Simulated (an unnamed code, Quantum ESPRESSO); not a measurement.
# Os(0001), 4 layers, one monolayer of O on fcc sites: vacuum level and surface dipole, part 4 of 6

Wanted: work functions and the surface dipole of Os(0001), 4 layers, one monolayer of O on fcc sites at several levels, with their cost.

Quantum ESPRESSO 7.5; plane-wave DFT, PBE, GBRV ultrasoft pseudopotentials; geometry and cross-check by the unnamed code with PAW datasets.

So far. Step 8 (Ground state: open boundaries by the effective …): The upper level is 6.330 eV against 6.338 eV from the periodic run.

## Step 9: Ground state: PBEsol, GBRV ultrasoft

Next, another level on the same atoms.

Level of this step: plane-wave DFT, PBEsol, GBRV ultrasoft pseudopotentials (Quantum ESPRESSO 7.5).

gbrv-pbesol.in

```
&control
  prefix = 'gbrv-pbesol'
  outdir = './out'
  pseudo_dir = './pseudo'
  calculation = 'scf'
  tprnfor = .true.
/
&system
  ibrav = 0
  nat = 5
  ntyp = 2
  ecutwfc = 40
  ecutrho = 200
  occupations = 'smearing'
  smearing = 'mv'
  degauss = 0.02
  assume_isolated = 'esm'
  esm_bc = 'bc1'
/
&electrons
  conv_thr = 1e-07
  mixing_beta = 0.4
  electron_maxstep = 120
  mixing_mode = 'local-TF'
/
ATOMIC_SPECIES
  Os  190.2300  os_pbesol_v1.2.uspp.F.UPF
  O   15.9990  o_pbesol_v1.2.uspp.F.UPF
CELL_PARAMETERS angstrom
  2.74000000001769 0.00000000000000 0.00000000000000
  1.37000000000884 2.37290960638468 0.00000000000000
  0.00000000000000 0.00000000000000 25.48969000000000
ATOMIC_POSITIONS crystal
  Os  0.666666666667 0.666666666667 -0.154676097915
  Os  -0.000000000000 -0.000000000000 -0.069809236115
  Os  0.666666666667 0.666666666667 0.014510644119
  Os  -0.000000000000 -0.000000000000 0.104840741315
  O   0.333333333333 0.333333333333 0.154676097915
K_POINTS automatic
  12 12 1 0 0 0
```

Launch:

```bash
> OMP_NUM_THREADS=1 mpirun -n 4 pw.x -nk 4 -in gbrv-pbesol.in > gbrv-pbesol.out
```

Log:

```text
[banner, memory and clock lines left out]
Program PWSCF v.7.5 starts
[citation notice left out]

[...]
Message from routine setup:
[...]
bravais-lattice index     =            0
     lattice parameter (alat)  =       5.1778  a.u.
     unit-cell volume          =    1118.3891 (a.u.)^3
     number of atoms/cell      =            5
     number of atomic types    =            2
     number of electrons       =        70.00
     number of Kohn-Sham states=           42
     kinetic-energy cutoff     =      40.0000  Ry
     charge density cutoff     =     200.0000  Ry
     scf convergence threshold =      1.0E-07
     mixing beta               =       0.4000
     number of iterations used =            8  local-TF  mixing
     Exchange-correlation= SLA  PW   PSX  PSC
                           (   1   4  10   8   0   0   0)

     Effective Screening Medium Method
     Boundary Conditions: Vacuum-Slab-Vacuum
     total charge in unit cell        =   0.0000
     grid points for fit at edges     =        4

[...]
PseudoPot. # 1 for Os read from file:
     ./pseudo/os_pbesol_v1.2.uspp.F.UPF
     Pseudo is Ultrasoft + core correction, Zval = 16.0
     Generated by new atomic code, or converted to UPF format
     Using radial grid of  983 points,  8 beta functions with:
                l(1) =   0
                l(2) =   0
                l(3) =   1
                l(4) =   1
                l(5) =   2
                l(6) =   2
                l(7) =   3
                l(8) =   3
     Q(r) pseudized with  8 coefficients,  rinner =    1.150   1.150   1.150
                                                       1.150   1.150   1.150
                                                       1.150

     PseudoPot. # 2 for O  read from file:
     ./pseudo/o_pbesol_v1.2.uspp.F.UPF
     Pseudo is Ultrasoft + core correction, Zval =  6.0
     Generated by new atomic code, or converted to UPF format
     Using radial grid of  737 points,  5 beta functions with:
                l(1) =   0
                l(2) =   0
                l(3) =   1
                l(4) =   1
                l(5) =   2
     Q(r) pseudized with  8 coefficients,  rinner =    0.900   0.900   0.900
                                                       0.900   0.900

     atomic species   valence    mass     pseudopotential
     Os               16.00   190.23000     Os( 1.00)
     O                 6.00    15.99900     O ( 1.00)

      6 Sym. Ops. (no inversion) found

[...]
number of k points=    19  Marzari-Vanderbilt smearing, width (Ry)=  0.0200
[...]
Dense  grid:    53443 G-vectors     FFT dimensions: (  24,  24, 225)

     Smooth grid:    38353 G-vectors     FFT dimensions: (  24,  24, 200)

     Initial potential from superposition of free atoms

     starting charge      67.9999, renormalised to      70.0000

     negative rho (up, down):  5.044E-01 0.000E+00
     Starting wfcs are   56 randomized atomic wfcs

     Self-consistent Calculation

     iteration #  1     ecut=    40.00 Ry     beta= 0.40
     Davidson diagonalization with overlap
     c_bands:  1 eigenvalues not converged
     ethr =  1.00E-02,  avg # of iterations =  7.7

     negative rho (up, down):  5.131E-01 0.000E+00

     total energy              =    -824.16873015 Ry
     estimated scf accuracy    <     403.68290252 Ry

     iteration #  2     ecut=    40.00 Ry     beta= 0.40
[...]
negative rho (up, down):  5.173E-01 0.000E+00

[...]
total energy              =    -824.63688553 Ry
     estimated scf accuracy    <      70.89680150 Ry

     iteration #  3     ecut=    40.00 Ry     beta= 0.40
[...]
negative rho (up, down):  5.189E-01 0.000E+00

[...]
total energy              =    -824.78650763 Ry
     estimated scf accuracy    <      20.60341683 Ry

     iteration #  4     ecut=    40.00 Ry     beta= 0.40
[...]
negative rho (up, down):  5.173E-01 0.000E+00

[...]
total energy              =    -824.39821817 Ry
     estimated scf accuracy    <       9.54875102 Ry

     iteration #  5     ecut=    40.00 Ry     beta= 0.40
[...]
negative rho (up, down):  5.144E-01 0.000E+00

[...]
total energy              =    -825.76021816 Ry
     estimated scf accuracy    <       0.37790762 Ry

     iteration #  6     ecut=    40.00 Ry     beta= 0.40
[...]
c_bands:  3 eigenvalues not converged
     c_bands:  4 eigenvalues not converged
     c_bands:  4 eigenvalues not converged
     c_bands:  4 eigenvalues not converged
     c_bands:  4 eigenvalues not converged
[...]
negative rho (up, down):  5.158E-01 0.000E+00

[...]
total energy              =    -828.27584531 Ry
     estimated scf accuracy    <      63.11279578 Ry

[...]
iteration # 46     ecut=    40.00 Ry     beta= 0.40
[...]
negative rho (up, down):  4.995E-01 0.000E+00

[...]
total energy              =    -826.31607166 Ry
     estimated scf accuracy    <       0.00000080 Ry

     iteration # 47     ecut=    40.00 Ry     beta= 0.40
[...]
negative rho (up, down):  4.995E-01 0.000E+00

[...]
total energy              =    -826.31602466 Ry
     estimated scf accuracy    <       0.00000040 Ry

     iteration # 48     ecut=    40.00 Ry     beta= 0.40
[...]
negative rho (up, down):  4.995E-01 0.000E+00

[...]
total energy              =    -826.31603988 Ry
     estimated scf accuracy    <       0.00000041 Ry

     iteration # 49     ecut=    40.00 Ry     beta= 0.40
[...]
negative rho (up, down):  4.995E-01 0.000E+00

[...]
End of self-consistent calculation

          k = 0.0000 0.0000 0.0000 (  4765 PWs)   bands (ev):

   -93.4662 -92.7855 -92.4982 -92.3167 -52.9004 -52.4514 -52.4514 -52.4293
   -51.8077 -51.7600 -51.7600 -51.5185 -51.4666 -51.4666 -51.2279 -51.2279
   -26.5036 -16.2280 -14.9539 -14.1496 -13.4619 -11.7978 -11.7978 -10.1815
    -9.1491  -9.1491  -8.9853  -8.8772  -8.8772  -8.4657  -8.1922  -8.1922
    -8.1547  -7.6397  -7.6397  -6.7079  -6.7079  -6.0481  -5.4362  -5.4362
    -4.4945  -4.4944

          k = 0.0000 0.0962 0.0000 (  4747 PWs)   bands (ev):

   -93.4624 -92.7815 -92.4947 -92.3131 -52.8898 -52.5076 -52.4637 -52.4138
   -51.8674 -51.7731 -51.7450 -51.5446 -51.4943 -51.4776 -51.2743 -51.2392
   -26.4420 -15.9675 -14.7268 -13.9042 -13.1940 -12.1419 -11.7190 -10.1504
    -9.4747  -9.1567  -9.0159  -8.9347  -8.7100  -8.6964  -8.2880  -8.0626
    -8.0296  -7.7829  -7.6220  -6.9361  -6.7290  -6.3916  -5.4259  -5.2944
    -4.4597  -4.2882

[...]
the Fermi energy is    -5.9916 ev

!    total energy              =    -826.31601447 Ry
     estimated scf accuracy    <       0.00000003 Ry
     smearing contrib. (-TS)   =       0.00096208 Ry
     internal energy E=F+TS    =    -826.31697655 Ry

     The total energy is F=E-TS. E is the sum of the following terms:
     one-electron contribution =   15594.64997021 Ry
     hartree contribution      =   -7825.99415060 Ry
     xc contribution           =    -155.92915492 Ry
     ewald contribution        =   -8439.04364124 Ry

     convergence has been achieved in  49 iterations

     negative rho (up, down):  4.995E-01 0.000E+00

     Forces acting on atoms (cartesian axes, Ry/au):

     atom    1 type  1   force =     0.00000000    0.00000000    0.05444328
     atom    2 type  1   force =     0.00000000    0.00000000   -0.03539319
     atom    3 type  1   force =     0.00000000    0.00000000   -0.00302054
     atom    4 type  1   force =     0.00000000    0.00000000    0.00068911
     atom    5 type  2   force =     0.00000000    0.00000000   -0.01683150

     Total force =     0.067154     Total SCF correction =     0.001305

[...]
```

Numbers from this step:

* free energy: -11242.6021 eV
* Fermi energy: -5.992 eV
* vacuum line at the lower end of the cell, over the Fermi level: 5.610 eV
* vacuum line at the upper end of the cell, over the Fermi level: 6.373 eV

The potential energy, planar mean oscillates, so the rows of the table below give means over windows of 1.13 Å about each position, cut where the curve ends. Its maxima inside the range that stand out by 2 % of the span (Å: eV): -4.0: -10.4, -2.8: -2.56, -1.8: -11.1, -0.7: -2.86, 0.3: -10.8, 1.5: -1.46, 2.6: -12.0, 3.5: -9.54. Its minima: -4.3: -13.4, -3.5: -13.8, -2.1: -14.3, -1.4: -14.3, 0.0: -14.0, 0.8: -14.1, 2.3: -14.9, 3.1: -15.6, 3.9: -10.8.

Electrostatic potential energy of an electron; zero at the Fermi level. Potential energy, planar mean against z; means over each step:

z (Å), potential energy, planar mean (eV) and a bar from the least value:
```
   -12.12        5.6 #############################
   -11.00        5.6 #############################
    -9.87        5.6 #############################
    -8.74        5.6 #############################
    -7.61        5.6 #############################
    -6.48        5.5 #############################
    -5.35        2.6 ########################
    -4.22      -10.9 ####
    -3.09       -7.2 #########
    -1.96      -12.3 ##
    -0.83       -7.3 #########
     0.30      -12.5 #
     1.43       -5.3 ############
     2.56      -13.4 
     3.69      -10.2 #####
     4.82        4.1 ###########################
     5.95        6.3 ##############################
     7.08        6.4 ##############################
     8.21        6.4 ##############################
     9.34        6.4 ##############################
    10.47        6.4 ##############################
    11.60        6.4 ##############################
```

The upper face goes from 6.330 eV (PBE, GBRV) to 6.373 eV, a change of +0.043 eV.

## Step 10: SCF with pw.x: PBEsol, PseudoDojo norm-conserving

Level of this step: plane-wave DFT, PBEsol, PseudoDojo norm-conserving pseudopotentials (Quantum ESPRESSO 7.5).

dojo-pbesol.in, as its differences from the input of step 9:

```diff
@@ -1,3 +1,3 @@
 &control
-  prefix = 'gbrv-pbesol'
+  prefix = 'dojo-pbesol'
   outdir = './out'
@@ -11,4 +11,4 @@
   ntyp = 2
-  ecutwfc = 40
-  ecutrho = 200
+  ecutwfc = 72
+  ecutrho = 288
   occupations = 'smearing'
@@ -26,4 +26,4 @@
 ATOMIC_SPECIES
-  Os  190.2300  os_pbesol_v1.2.uspp.F.UPF
-  O   15.9990  o_pbesol_v1.2.uspp.F.UPF
+  Os  190.2300  Os.dojo-sr-pbesol-0.4.1-standard.upf
+  O   15.9990  O.dojo-sr-pbesol-0.4.1-standard.upf
 CELL_PARAMETERS angstrom
```

Launch:

```bash
> OMP_NUM_THREADS=1 mpirun -n 4 pw.x -nk 4 -in dojo-pbesol.in > dojo-pbesol.out
```

Log:

```text
[banner, memory and clock lines left out]
Program PWSCF v.7.5 starts
[citation notice left out]

[...]
Message from routine setup:
[...]
bravais-lattice index     =            0
     lattice parameter (alat)  =       5.1778  a.u.
     unit-cell volume          =    1118.3891 (a.u.)^3
     number of atoms/cell      =            5
     number of atomic types    =            2
     number of electrons       =        70.00
     number of Kohn-Sham states=           42
     kinetic-energy cutoff     =      72.0000  Ry
     charge density cutoff     =     288.0000  Ry
     scf convergence threshold =      1.0E-07
     mixing beta               =       0.4000
     number of iterations used =            8  local-TF  mixing
     Exchange-correlation= PBESOL
                           (   1   4  10   8   0   0   0)

     Effective Screening Medium Method
     Boundary Conditions: Vacuum-Slab-Vacuum
     total charge in unit cell        =   0.0000
     grid points for fit at edges     =        4

[...]
PseudoPot. # 1 for Os read from file:
     ./pseudo/Os.dojo-sr-pbesol-0.4.1-standard.upf
     Pseudo is Norm-conserving + core correction, Zval = 16.0
     Generated using ONCVPSP code by D. R. Hamann
     Using radial grid of 1328 points,  8 beta functions with:
                l(1) =   0
                l(2) =   0
                l(3) =   1
                l(4) =   1
                l(5) =   2
                l(6) =   2
                l(7) =   3
                l(8) =   3

     PseudoPot. # 2 for O  read from file:
     ./pseudo/O.dojo-sr-pbesol-0.4.1-standard.upf
     Pseudo is Norm-conserving + core correction, Zval =  6.0
     Generated using ONCVPSP code by D. R. Hamann
     Using radial grid of  936 points,  5 beta functions with:
                l(1) =   0
                l(2) =   0
                l(3) =   1
                l(4) =   1
                l(5) =   2

     atomic species   valence    mass     pseudopotential
     Os               16.00   190.23000     Os( 1.00)
     O                 6.00    15.99900     O ( 1.00)

      6 Sym. Ops. (no inversion) found

[...]
number of k points=    19  Marzari-Vanderbilt smearing, width (Ry)=  0.0200
[...]
Dense  grid:    91917 G-vectors     FFT dimensions: (  27,  27, 270)

     Initial potential from superposition of free atoms

     starting charge      69.9992, renormalised to      70.0000

     negative rho (up, down):  7.846E-05 0.000E+00
     Starting wfcs are   44 randomized atomic wfcs

     Self-consistent Calculation

     iteration #  1     ecut=    72.00 Ry     beta= 0.40
     Davidson diagonalization with overlap
     ethr =  1.00E-02,  avg # of iterations =  4.3

     Threshold (ethr) on eigenvalues was too large:
     Diagonalizing with lowered threshold

     Davidson diagonalization with overlap
     ethr =  9.53E-04,  avg # of iterations =  9.8

     negative rho (up, down):  4.956E-06 0.000E+00

     total energy              =    -841.96027318 Ry
     estimated scf accuracy    <       0.70335233 Ry

     iteration #  2     ecut=    72.00 Ry     beta= 0.40
[...]
total energy              =    -841.95784337 Ry
     estimated scf accuracy    <       0.17215207 Ry

     iteration #  3     ecut=    72.00 Ry     beta= 0.40
[...]
total energy              =    -842.07464930 Ry
     estimated scf accuracy    <       0.09820434 Ry

     iteration #  4     ecut=    72.00 Ry     beta= 0.40
[...]
negative rho (up, down):  1.250E-03 0.000E+00

[...]
total energy              =    -842.05469377 Ry
     estimated scf accuracy    <       0.09349748 Ry

     iteration #  5     ecut=    72.00 Ry     beta= 0.40
[...]
negative rho (up, down):  2.495E-03 0.000E+00

[...]
total energy              =    -842.05411083 Ry
     estimated scf accuracy    <       0.03200572 Ry

     iteration #  6     ecut=    72.00 Ry     beta= 0.40
[...]
negative rho (up, down):  1.265E-03 0.000E+00

[...]
total energy              =    -842.06910283 Ry
     estimated scf accuracy    <       0.01531539 Ry

[...]
iteration # 25     ecut=    72.00 Ry     beta= 0.40
[...]
negative rho (up, down):  1.926E-06 0.000E+00

[...]
total energy              =    -842.07497307 Ry
     estimated scf accuracy    <       0.00000040 Ry

     iteration # 26     ecut=    72.00 Ry     beta= 0.40
[...]
c_bands:  1 eigenvalues not converged
[...]
negative rho (up, down):  9.747E-07 0.000E+00

[...]
total energy              =    -842.07497740 Ry
     estimated scf accuracy    <       0.00000016 Ry

     iteration # 27     ecut=    72.00 Ry     beta= 0.40
[...]
negative rho (up, down):  7.783E-07 0.000E+00

[...]
total energy              =    -842.07498031 Ry
     estimated scf accuracy    <       0.00000019 Ry

     iteration # 28     ecut=    72.00 Ry     beta= 0.40
[...]
End of self-consistent calculation

          k = 0.0000 0.0000 0.0000 ( 11381 PWs)   bands (ev):

   -93.4996 -92.8131 -92.5273 -92.3480 -52.9275 -52.4739 -52.4739 -52.4511
   -51.8298 -51.7807 -51.7807 -51.5409 -51.4884 -51.4884 -51.2508 -51.2508
   -26.5195 -16.2426 -14.9604 -14.1618 -13.4784 -11.8100 -11.8100 -10.1984
    -9.1659  -9.1659  -9.0027  -8.8945  -8.8945  -8.4818  -8.2092  -8.2092
    -8.1723  -7.6555  -7.6555  -6.7265  -6.7265  -6.0655  -5.4569  -5.4567
    -4.5153  -4.5115

          k = 0.0000 0.0962 0.0000 ( 11428 PWs)   bands (ev):

   -93.4958 -92.8091 -92.5238 -92.3445 -52.9170 -52.5299 -52.4862 -52.4357
   -51.8887 -51.7938 -51.7664 -51.5668 -51.5163 -51.4994 -51.2971 -51.2620
   -26.4582 -15.9821 -14.7333 -13.9163 -13.2105 -12.1536 -11.7314 -10.1664
    -9.4913  -9.1734  -9.0333  -8.9516  -8.7273  -8.7131  -8.3038  -8.0791
    -8.0477  -7.7990  -7.6384  -6.9540  -6.7472  -6.4101  -5.4463  -5.3163
    -4.4813  -4.3136

[...]
the Fermi energy is    -6.0094 ev

!    total energy              =    -842.07497078 Ry
     estimated scf accuracy    <       0.00000004 Ry
     smearing contrib. (-TS)   =       0.00094938 Ry
     internal energy E=F+TS    =    -842.07592015 Ry

     The total energy is F=E-TS. E is the sum of the following terms:
     one-electron contribution =   15592.69127847 Ry
     hartree contribution      =   -7823.59750754 Ry
     xc contribution           =    -172.12604985 Ry
     ewald contribution        =   -8439.04364124 Ry

     convergence has been achieved in  28 iterations

     Forces acting on atoms (cartesian axes, Ry/au):

     atom    1 type  1   force =     0.00000000    0.00000000    0.05458229
     atom    2 type  1   force =     0.00000000    0.00000000   -0.03488396
     atom    3 type  1   force =     0.00000000    0.00000000   -0.00298498
     atom    4 type  1   force =     0.00000000    0.00000000    0.00486858
     atom    5 type  2   force =    -0.00000000   -0.00000000   -0.02169576

     Total force =     0.068552     Total SCF correction =     0.001764

[...]
```

This step gave:

```
free energy                                                    : -11457.0136 eV
Fermi energy                                                   : -6.009 eV
vacuum line at the lower end of the cell, over the Fermi level : 5.614 eV
vacuum line at the upper end of the cell, over the Fermi level : 6.405 eV
```

Electrostatic potential energy of an electron; zero at the Fermi level. The potential energy, planar mean by z:

```csv
z (Å),"potential energy, planar mean (eV)"
-12.5,5.61
-12.0,5.61
-11.5,5.61
-11.0,5.61
-10.5,5.61
-10.0,5.61
-9.5,5.61
-9.0,5.61
-8.5,5.61
-8.0,5.61
-7.5,5.61
-7.0,5.59
-6.5,5.52
-6.0,5.24
-5.5,4.19
-5.0,0.481
-4.5,-14.2
-4.0,-38.2
-3.5,-21.0
-3.0,-3.25
-2.5,-8.19
-2.0,-33.7
-1.5,-30.9
-1.0,-6.63
-0.5,-4.55
0.0,-25.5
0.5,-37.0
1.0,-11.4
1.5,-1.43
2.0,-10.1
2.5,-36.5
3.0,-29.3
3.5,-9.29
4.0,-8.09
4.5,2.59
5.0,5.89
5.5,6.32
6.0,6.39
6.5,6.40
7.0,6.40
7.5,6.40
8.0,6.41
8.5,6.41
9.0,6.41
9.5,6.41
10.0,6.41
10.5,6.41
11.0,6.41
11.5,6.41
12.0,6.41
12.5,6.41
```

The upper face goes from 6.330 eV (PBE, GBRV) to 6.405 eV, a change of +0.075 eV.

(Continued in part 5 of 6.)

[Logs are printed without paths, hosts, clocks, repeated set-up lines and the standing remarks that a program may print on its own settings, such as how far it seeks lower states.]

[Hosts, paths, dates, database ids (printed as entryN), source tags and the programs' standing remarks are cut or masked in the printed files.]

[Maps of the electrostatic potential energy from the unnamed code leave out the sawtooth potential of an applied field or a dipole correction, so their vacuum need not be flat; planar profiles and work functions include it.]
